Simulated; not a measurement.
# I(V) of Fe(100) / 3 layers LiH / Fe(100)

How does Fe(100) / 3 layers LiH / Fe(100) conduct as the bias rises, and where does the voltage fall?

Method: plane-wave DFT, PBE+D3(BJ), PAW files, collinear spin; relaxation of a short slab with its lowest layers held; PAW set soft_1, in the first sound run; inputs show where later runs differ.

**1. Set-up**

The cell holds 14 atoms: 8 Fe, 3 H and 3 Li. Its edges and angles: a = 2.866 Å, b = 2.866 Å, c = 31.294 Å, α = 90.0°, β = 90.0°, γ = 90.0°. It derives from LiH and Fe. Vacuum lies along c.

**2. Relaxing the junction's middle**

The distances at the junction aren't known in advance. A short slab of four layers a side finds them cheaply; its lowest layers are held. D3(BJ) dispersion is added in case the barrier binds weakly; it also acts between the metal's atoms, where it tends to overbind.

i

Contents of input.yaml:

```yaml
crystal:
  lattice:
    - [2.8665, 0.0, 0.0]
    - [0.0, 2.8665, 0.0]
    - [0.0, 0.0, 31.2943283507]
  atoms:
    - { symbol: Fe, position: [0.5, 0.5, 0.1917280324], spin: 3.0 }
    - { symbol: Fe, position: [0.0, 0.0, 0.2375270661], spin: 3.0 }
    - { symbol: Fe, position: [0.5, 0.5, 0.2833260999], spin: 3.0 }
    - { symbol: Fe, position: [0.0, 0.0, 0.3291251336], spin: 3.0 }
    - { symbol: H, position: [0.0, 0.0, 0.3863633299] }
    - { symbol: Li, position: [0.5, 0.5, 0.3863633299] }
    - { symbol: H, position: [0.5, 0.5, 0.4520679919] }
    - { symbol: Li, position: [0.0, 0.0, 0.4520679919] }
    - { symbol: H, position: [0.0, 0.0, 0.5177726539] }
    - { symbol: Li, position: [0.5, 0.5, 0.5177726539] }
    - { symbol: Fe, position: [0.0, 0.0, 0.5750108502], spin: 3.0 }
    - { symbol: Fe, position: [0.5, 0.5, 0.6208098839], spin: 3.0 }
    - { symbol: Fe, position: [0.0, 0.0, 0.6666089177], spin: 3.0 }
    - { symbol: Fe, position: [0.5, 0.5, 0.7124079514], spin: 3.0 }
magnetization:
  spin_polarized: true
kpoints:
  mp_grid: { grid: [9, 9, 1] }
hamiltonian:
  xc: pbe
  dispersion: d3bj
  pseudopotentials: { kind: paw, paw: { folder: soft_1 } }
scf:
  occupations: { method: fermi_dirac, width: 0.1 }
relax:
  f_tol: 0.03
  max_steps: 80
  constraints: [{ sites: [0, 1] }]
output:
  write_potential: true
  write_density: true
  volumetric_format: npy
```

Command:

```
> dft run input.yaml --threads 4 --pin off --max-ram 15360MiB --backend cpu --events-out ev --progress --plain --runs-dir out
```

Numbers of over 12 decimals in the logs are rounded to 6 here.

The log of the run:

```text
Warning: crystal.symmetry: narrowed to the stabiliser of the relax constraints — unitary ops 16 → 8; lowered at sites 0, 1, 12, 13 (the operations that carried what is held of a site onto what its image site leaves free; the constrained walk keeps no symmetry that its constraints do not admit)
Engine: dft, aarch64-unknown-linux-gnu
Pseudopotentials: kind: paw
Pseudopotential: Fe, paw, valence charge 16, recommended cutoff 420 eV (normal), soft_1/Fe.paw
Pseudopotential: H, paw, valence charge 1, recommended cutoff 420 eV (normal), soft_1/H.paw
Pseudopotential: Li, paw, valence charge 3, recommended cutoff 420 eV (normal), soft_1/Li.paw
Functional definition: PBE
  parameter kappa = 0.804
  parameter beta = 0.066725
  exchange = pbe_x(kappa = kappa, mu = beta*pi^2/3)
  correlation = pbe_c(beta = beta)
Crystal: 14 atoms, lattice volume = 257.140 Å³
Basis set: ecut = 420 eV, 5029 PW (Γ), exchange–correlation on 40×40×432 points (8 copies of the dense FFT grid, shifted against one another)
Bands: 99, of which v1, the nominal top of the filled ones, is band 70 counted from 1 (69 counted from 0)
Symmetry: 8 space group operations
k-points: 15 of 81
Non-local potential: Fe, projectors of the file, l = 0: 3, l = 1: 2, l = 2: 3, l = 3: 1
Non-local potential: H, projectors of the file, l = 0: 2, l = 1: 1
Non-local potential: Li, projectors of the file, l = 0: 3, l = 1: 2, l = 2: 1
PAW form: soft (Blöchl's): semilocal exchange-correlation on the pseudo side does not see the compensation charge
PAW one-centre angular grid: Fe, 590 points (default); XC on 64 Gauss nodes
PAW one-centre angular grid: H, 110 points (default); XC on 64 Gauss nodes
PAW one-centre angular grid: Li, 110 points (default); XC on 96 Gauss nodes
Initial density: superposition of atomic densities (neutral atoms: chi_scale 0, normalization atom)
Starting moments: Σ|m| = 24 μB on 8 of 14 sites
Initial wavefunctions: pseudopotential atomic-orbital guess
Functional: x = pbe(κ = 0.804, μ = 0.219515), c = pbe(β = 0.066725)
SCF iter   1: F=—  HF=-36506.883217 eV  |F-HF|=—  |Δ(HF+E_count)|=         —  Δρ=4.14e-2 (↑2.47e-2 ↓4.14e-2)  dr2=4.89e1  dr2_m=8.28e-1  M=22.262 μB ∫|m|=22.840 μB  β_m=0.30  ethr=3.10e-3  ⟨swp⟩=9.4  Hψ=14058  notcnv=0  defer=98
Mixer restart at iter 1: flushing history
preconditioner: auto → LDOS  [metal: Δε(μ)=0.011 eV  Ē_g=6.738 eV  σ=0.100 eV  W_gap=0.03  n_scr=68 (ndim 8)  ℏωp=19.4 eV  f_vac=0.377  D(μ)=10.06/eV (n_scr^D=86)]
spin=Collinear: LDOS preconditioning applied to the charge; magnetization (m = ρ↑ − ρ↓) channel mixes plain (no charge-response kernel on spin).
SCF iter   2: F=—  HF=-36504.565706 eV  |F-HF|=—  |Δ(HF+E_count)|=    2.32e0  Δρ=2.45e-2 (↑1.24e-2 ↓2.45e-2)  dr2=1.73e1  dr2_m=4.40e-1  M=22.281 μB ∫|m|=22.987 μB  β_m=0.41  ethr=3.10e-3  ⟨swp⟩=2.3  Hψ=4822  notcnv=0  defer=272
SCF iter   3: F=—  HF=-36506.614912 eV  |F-HF|=—  |Δ(HF+E_count)|=    2.05e0  Δρ=8.88e-3 (↑7.85e-3 ↓8.88e-3)  dr2=1.54e0  dr2_m=5.22e-2  M=21.889 μB ∫|m|=22.737 μB  β_m=0.40  ethr=3.10e-3  ⟨swp⟩=2.5  Hψ=4578  notcnv=0  defer=273
SCF iter   4: F=—  HF=-36506.945943 eV  |F-HF|=—  |Δ(HF+E_count)|=   3.31e-1  Δρ=4.53e-3 (↑4.53e-3 ↓4.01e-3)  dr2=4.87e-1  dr2_m=2.20e-2  M=21.731 μB ∫|m|=22.641 μB  β_m=0.62  ethr=1.10e-3  ⟨swp⟩=2.6  Hψ=3920  notcnv=0  defer=245
SCF iter   5: F=—  HF=-36507.210639 eV  |F-HF|=—  |Δ(HF+E_count)|=   2.65e-1  Δρ=2.53e-3 (↑2.53e-3 ↓2.10e-3)  dr2=6.70e-2  dr2_m=8.96e-3  M=21.472 μB ∫|m|=22.471 μB  β_m=0.72  ethr=3.48e-4  ⟨swp⟩=2.1  Hψ=4307  notcnv=0  defer=248
SCF iter   6: F=—  HF=-36507.230130 eV  |F-HF|=—  |Δ(HF+E_count)|=         —  Δρ=2.38e-3 (↑2.38e-3 ↓2.15e-3)  dr2=9.02e-3  dr2_m=9.48e-3  M=21.287 μB ∫|m|=22.297 μB  β_m=0.72  ethr=4.78e-5  ⟨swp⟩=2.0  Hψ=4588  notcnv=0  defer=248
SCF iter   7: F=—  HF=-36507.228272 eV  |F-HF|=—  |Δ(HF+E_count)|=   1.86e-3  Δρ=1.27e-3 (↑1.27e-3 ↓7.14e-4)  dr2=1.32e-2  dr2_m=1.55e-3  M=21.276 μB ∫|m|=22.279 μB  β_m=0.79  ethr=6.45e-6  ⟨swp⟩=2.1  Hψ=5401  notcnv=0  defer=252
SCF iter   8: F=—  HF=-36507.230316 eV  |F-HF|=—  |Δ(HF+E_count)|=   2.04e-3  Δρ=1.19e-3 (↑1.19e-3 ↓5.30e-4)  dr2=5.71e-3  dr2_m=6.30e-4  M=21.283 μB ∫|m|=22.272 μB  β_m=0.62  ethr=6.45e-6  ⟨swp⟩=2.0  Hψ=5279  notcnv=0  defer=251
SCF iter   9: F=—  HF=-36507.228721 eV  |F-HF|=—  |Δ(HF+E_count)|=   1.59e-3  Δρ=2.49e-4 (↑2.49e-4 ↓1.52e-4)  dr2=1.78e-4  dr2_m=5.72e-5  M=21.285 μB ∫|m|=22.271 μB  β_m=0.60  ethr=4.08e-6  ⟨swp⟩=2.0  Hψ=4545  notcnv=0  defer=252
SCF iter  10: F=—  HF=-36507.228707 eV  |F-HF|=—  |Δ(HF+E_count)|=   1.39e-5  Δρ=7.47e-5 (↑7.47e-5 ↓5.98e-5)  dr2=6.77e-5  dr2_m=3.41e-6  M=21.284 μB ∫|m|=22.269 μB  β_m=0.60  ethr=1.27e-7  ⟨swp⟩=2.5  Hψ=4905  notcnv=0  defer=252
SCF iter  11: F=—  HF=-36507.228710 eV  |F-HF|=—  |Δ(HF+E_count)|=   2.37e-6  Δρ=4.95e-5 (↑4.95e-5 ↓3.31e-5)  dr2=7.92e-6  dr2_m=2.04e-6  M=21.284 μB ∫|m|=22.268 μB  β_m=0.58  ethr=4.83e-8  ⟨swp⟩=2.0  Hψ=3992  notcnv=0  defer=252
SCF iter  12: F=-36507.228708 eV  HF=-36507.228710 eV  |F-HF|=2.28e-6  |Δ(HF+E_count)|=   3.19e-7  Δρ=1.71e-5 (↑1.21e-5 ↓1.71e-5)  dr2=2.92e-6  dr2_m=1.78e-7  M=21.284 μB ∫|m|=22.268 μB  ethr=5.66e-9  ⟨swp⟩=8.7  Hψ=20541  notcnv=0
WARN: dispersion: an atom stands within reach of a switch of its C6 between two reference coordination numbers of its element: through that C6 alone, e_disp changes by 0.025 eV or more while the distances to its neighbours run over a stretch of 0.05 Å that contains this geometry (sites counted from 0 in the run's list of atoms or, in a supercell that it derives, in that cell's: here a list of 14) — site 0 (Fe): coordination number 5.413 (about 4.92 to 5.90 with every neighbour 0.05 Å farther or nearer), switch near 5.393 between the references 9.138 (weight 0.77) and 1.648 (weight 0.23), e_disp changing by some 0.15 eV; [rest of the remark cut]
SCF 1 converged in 12 iterations: F = -36507.228708 eV  dr2 = 2.92e-6
  greatest PAW one-centre occupation: 1.001 electrons in one spin orbital (limit 2), on the Fe atom at site 0 (counted from 0), in its partial waves of l = 1
relax step   1: F+E_penalty+E_count = -36507.22870780 eV  Δ(F+E_penalty+E_count) = +0.000e0 eV  max|allowed force component| = 4.600e0 eV/Å  Δτ_max = 0.0000 Å  (12 SCF iters, dr2 threshold 2.25e-5 eV, accepted)
Initial density: handed on by an earlier stage of this run
Starting moments: Σ|m| = 24 μB on 8 of 14 sites; this step starts from the density that it was given
Initial wavefunctions: those handed on with the density
iter 1 solved again at ethr=6.20e-4 eV; its pass at ethr=3.10e-3 eV (dr2=8.67e-1 eV) is discarded
[...]
iter 1 solved again at ethr=5.60e-11 eV; its pass at ethr=3.10e-3 eV (dr2=7.84e-8 eV) is discarded
SCF iter   1: F=—  HF=-36507.762102 eV  |F-HF|=—  |Δ(HF+E_count)|=         —  Δρ=2.23e-6 (↑2.23e-6 ↓1.69e-6)  dr2=7.82e-8  dr2_m=6.94e-9  M=16.133 μB ∫|m|=17.261 μB  β_m=0.65  ethr=5.60e-11  ⟨swp⟩=1.1  Hψ=7083  notcnv=0  defer=271
preconditioner: auto → LDOS  [metal: Δε(μ)=0.027 eV  Ē_g=6.492 eV  σ=0.100 eV  W_gap=0.07  n_scr=16 (ndim 8)  ℏωp=19.4 eV  f_vac=0.419  D(μ)=8.44/eV (n_scr^D=68)]
spin=Collinear: LDOS preconditioning applied to the charge; magnetization (m = ρ↑ − ρ↓) channel mixes plain (no charge-response kernel on spin).
SCF iter   2: F=—  HF=-36507.762102 eV  |F-HF|=—  |Δ(HF+E_count)|=   1.09e-8  Δρ=3.33e-6 (↑1.83e-6 ↓3.33e-6)  dr2=1.48e-7  dr2_m=3.22e-9  M=16.133 μB ∫|m|=17.261 μB  β_m=0.38  ethr=5.59e-11  ⟨swp⟩=2.0  Hψ=4068  notcnv=0  defer=271
SCF iter   3: F=—  HF=-36507.762102 eV  |F-HF|=—  |Δ(HF+E_count)|=   1.40e-9  Δρ=2.82e-6 (↑2.63e-6 ↓2.82e-6)  dr2=2.49e-7  dr2_m=3.65e-9  M=16.133 μB ∫|m|=17.261 μB  β_m=0.47  ethr=5.59e-11  ⟨swp⟩=2.0  Hψ=3242  notcnv=0  defer=271
SCF iter   4: F=—  HF=-36507.762102 eV  |F-HF|=—  |Δ(HF+E_count)|=   1.38e-9  Δρ=2.01e-6 (↑1.54e-6 ↓2.01e-6)  dr2=1.13e-7  dr2_m=1.85e-9  M=16.133 μB ∫|m|=17.261 μB  β_m=0.51  ethr=5.59e-11  ⟨swp⟩=1.2  Hψ=2976  notcnv=0  defer=271
SCF iter   5: F=-36507.762102 eV  HF=-36507.762102 eV  |F-HF|=1.64e-8  |Δ(HF+E_count)|=  8.88e-10  Δρ=9.68e-7 (↑5.05e-7 ↓9.68e-7)  dr2=1.67e-8  dr2_m=3.29e-10  M=16.133 μB ∫|m|=17.261 μB  ethr=5.59e-11  ⟨swp⟩=6.5  Hψ=14827  notcnv=0
WARN: dispersion: an atom stands within reach of a switch of its C6 between two reference coordination numbers of its element: through that C6 alone, e_disp changes by 0.025 eV or more while the distances to its neighbours run over a stretch of 0.05 Å that contains this geometry (sites counted from 0 in the run's list of atoms or, in a supercell that it derives, in that cell's: here a list of 14) — site 0 (Fe): coordination number 5.337 (about 4.86 to 5.82 with every neighbour 0.05 Å farther or nearer), switch near 5.393 between the references 1.648 (weight 0.97) and 9.138 (weight 0.03), e_disp changing by some 0.15 eV; [rest of the remark cut]
SCF 35 converged in 5 iterations: F = -36507.762102 eV  dr2 = 1.67e-8
relax step  35: F+E_penalty+E_count = -36507.76210169 eV  Δ(F+E_penalty+E_count) = -9.369e-7 eV  max|allowed force component| = 2.302e-2 eV/Å  Δτ_max = 0.0000 Å  (5 SCF iters, accepted)
NSCF: frozen V_eff on 15 k-points
the band table was solved once a step of the walk had ended and its energy, with any forces and stress, was formed, with the checks that follow a solve (15152 applications of the Hamiltonian). They found nothing against the state; the energy, forces and stress were not computed again (output.eigenvalues in the input reference)
WARN: The output density's exchange-correlation potential varies sharply where the density is thin. Do not read a vacuum level from v_tot or v_xc, or from such a field of the output density. On a cell that repeats whose density bears no net charge and no dipole along the vacuum's axis use v_es (v_loc + v_h of the components); under efield.dipole_correction with no amplitude use v_es + v_field, which holds any externa [...]
an SCF from antiferromagnetic starting moments (-3.04, -3.00, -3.00, -3.00, 0.00, 0.00, 0.00, 0.00, 0.00, 0.00, 3.00, 3.00, 3.00, 3.04 Bohr magnetons, atom by atom) was not made, so that it is not known whether that order lies lower: the deck asks for what bars it, or types moments that do (magnetization.spin_polarized, in the input reference, names some of the keys), or the run goes by scf.lower_state_search: light, the default, which as a rule tries one only behind a close that has lost an order of both signs, or on which an open d or half-filled 4f shell of a PAW file has lost a moment that was set nearer to Hund's than to what is left; [rest of the remark cut]
SCF converged after 5 iterations
Magnetization: 16.1333 μB (78.0666 up, 61.9334 down)
Absolute magnetization: 17.2931 μB (∫|ρ↑−ρ↓|, with the PAW one-centre terms)
Spin contamination: 0.5275 ħ² per cell (⟨S²⟩ above its minimum at these occupations)
Per-site moments (μB) at R_I (Å): [(2.975457, 1.024016), (2.450269, 1.024016), (2.102032, 0.967531), (0.486959, 0.668084), (-0.0067812, 0.668084), (-0.00690489, 0.787109), (-0.00161685, 0.787109), (-0.00179112, 0.776507), (-0.00668789, 0.667986), (-0.00695864, 0.787273), (0.485747, 0.667986), (2.095261, 0.968148), (2.444645, 1.025845), (2.979847, 1.025845)]
Free energy (F): -36507.762102 eV
Harris-Foulkes:  -36507.762102 eV  (|F-HF|=1.64e-8)
Internal energy: -36507.472229 eV  (E = F + TS)
E sigma→0 (E₀):  -36507.617165 eV
Entropy (-TS):   -0.289873 eV (-20.705 meV/atom)
Fermi energy:    5.310639 eV
--- Per-component energies (eV) ---
  E_band       = -3634.049949
  E_kinetic    = 2730.758668
  E_local      = -214635.849750  (includes V_loc(G=0)·N_el)
  E_nonlocal   = 2264.393460
  E_hartree    = 104935.598327
  E_xc         = -935.161204
  E_vxc        = -1201.313985  (∫ρ·V_xc dr)
  E_paw        = -11132.996882  (= ΣΔE_a)
  E_vpaw       = -2663.234133  (= ΣTr[D̂ρ^β])
  E_aug_tail   = -0.010204  (compensation charges beyond the density's cutoff)
  E_ewald      = 80269.375744
  E_disp       = -3.580386  (pairwise vdW)
  E_smearing   = -0.289873  (= −TS)
  E_closure    = -0.000000  (closes the sum)
  Σ components = -36507.762102   (vs F -36507.762102, Δ=0.00e0)
--- Forces (eV/Å), atoms counted from 1 ---
  atom   1  Fe    -0.00000000    -0.00000000    -0.28706591
  atom   2  Fe     0.00000000    -0.00000000     0.25814433
  atom   3  Fe     0.00000000    -0.00000000     0.01960712
  atom   4  Fe     0.00000000     0.00000000     0.01161894
  atom   5  H     -0.00000000     0.00000000    -0.00215811
  atom   6  Li    -0.00000000     0.00000000    -0.00054285
  atom   7  H     -0.00000000    -0.00000000    -0.00108794
  atom   8  Li     0.00000000     0.00000000     0.00194486
  atom   9  H     -0.00000000     0.00000000    -0.00149074
  atom  10  Li    -0.00000000     0.00000000    -0.00011603
  atom  11  Fe    -0.00000000     0.00000000    -0.00569991
  atom  12  Fe    -0.00000000     0.00000000    -0.00064405
  atom  13  Fe     0.00000000    -0.00000000     0.02301790
  atom  14  Fe    -0.00000000     0.00000000    -0.01555450
  max |Σ_I F_I| component: 2.69e-5 eV/Å
--- Band table (eV; the first three rows and the last of 30) ---
  k-point 0 ↑: bands = [... 66 lower, 3.9956, 3.9956, 4.0035, 4.0035, 4.2145, 4.2173, 4.3744, 4.4066, ... 25 higher]
  k-point 1 ↑: bands = [... 66 lower, 3.9277, 3.9371, 4.1665, 4.1776, 4.1783, 4.1843, 4.3738, 4.4053, ... 25 higher]
  k-point 2 ↑: bands = [... 66 lower, 3.8689, 3.8792, 4.0751, 4.0802, 4.3293, 4.3426, 4.4362, 4.4377, ... 25 higher]
  k-point 14 ↓: bands = [... 66 lower, 6.5782, 6.5865, 6.6327, 6.6744, 6.6778, 6.6846, 6.8860, 6.9311, ... 25 higher]
--- Relaxed structure (35 steps of the walk, 21 accepted, 0 SCFs on fresh bases) ---
  F+E_penalty+E_count = -36507.76210169 eV   max|allowed force component| = 2.302e-2 eV/Å
  atoms:
    - { symbol: Fe, position: [0.5, 0.5, 0.191728] }
    - { symbol: Fe, position: [0.0, 0.0, 0.237527] }
    - { symbol: Fe, position: [0.5, 0.5, 0.285422] }
    - { symbol: Fe, position: [-1.2700304637488044e-17, 0, 0.323138] }
    - { symbol: H, position: [-2.433341948380223e-17, 0, 0.374891] }
    - { symbol: Li, position: [0.5, 0.5, 0.374077] }
    - { symbol: H, position: [0.5, 0.5, 0.435051] }
    - { symbol: Li, position: [-3.610318963766932e-17, 0, 0.435047] }
    - { symbol: H, position: [-4.7879271021618004e-17, 0, 0.495200] }
    - { symbol: Li, position: [0.5, 0.5, 0.496038] }
    - { symbol: Fe, position: [-5.952846088366724e-17, 0, 0.546946] }
    - { symbol: Fe, position: [0.5, 0.5, 0.584757] }
    - { symbol: Fe, position: [-7.305073371355904e-17, 0, 0.632169] }
    - { symbol: Fe, position: [0.5, 0.5, 0.678213] }
```

It took 15 min on 4 threads of Arm Neoverse V2, shared host; peak memory 1.3 GiB; 57 min of CPU time.

The steps of the relaxation (22 of 35):

| step | energy less that of the first step (eV) | largest force component (eV/Å) |
| --- | --- | --- |
| 1 | 0.0000 | 4.6004 |
| 3 | -0.1295 | 1.0755 |
| 4 | -0.2516 | 0.6862 |
| 6 | -0.1499 | 0.1622 |
| 7 | -0.2698 | 1.9363 |
| 9 | -0.2888 | 0.6155 |
| 11 | -0.3068 | 0.1394 |
| 12 | -0.3079 | 0.1284 |
| 14 | -0.3499 | 0.7419 |
| 16 | -0.5163 | 0.5073 |
| 17 | -0.2401 | 0.5374 |
| 19 | -0.4026 | 0.3498 |
| 20 | -0.4756 | 6.4641 |
| 22 | -0.5275 | 0.3514 |
| 24 | -0.3869 | 1.5042 |
| 25 | -0.4077 | 0.1398 |
| 27 | -0.5329 | 0.1215 |
| 29 | -0.4134 | 1.4532 |
| 30 | -0.5307 | 0.3383 |
| 32 | -0.5328 | 0.3732 |
| 33 | -0.5331 | 0.0918 |
| 35 | -0.5334 | 0.0230 |

Relaxation steps 5, 6, 17, 18, 19, 20, 24, 25 and 6 more were tried and not accepted.

The atoms that moved most (Å):

| atom | dx | dy | dz | length |
| --- | --- | --- | --- | --- |
| Fe12 | 0.000 | 0.000 | -1.128 | 1.128 |
| Fe13 | 0.000 | 0.000 | -1.078 | 1.078 |
| Fe14 | 0.000 | 0.000 | -1.070 | 1.070 |
| Fe11 | 0.000 | 0.000 | -0.878 | 0.878 |
| H9 | 0.000 | 0.000 | -0.706 | 0.706 |
| Li10 | 0.000 | 0.000 | -0.680 | 0.680 |
| Li8 | 0.000 | 0.000 | -0.533 | 0.533 |
| H7 | 0.000 | 0.000 | -0.533 | 0.533 |

Numbers from this step:

```yaml
free_energy: -36507.7621 eV
energy_at_zero_smearing: -36507.6172 eV
fermi_energy: 5.311 eV
magnetization: 16.13 μB
absolute_magnetization: 17.29 μB
```

The largest force component on a free atom ends at 0.023 eV/Å, under the tolerance of 0.03, after 35 steps.

(Part 1 of 3 ends here.)

[Logs are printed without paths, hosts, clocks, repeated set-up lines and the standing remarks that a program may print on its own settings, such as how far it seeks lower states.]

[Hosts, paths, dates, database ids (printed as entryN), source tags and the programs' standing remarks are cut or masked in the printed files.]
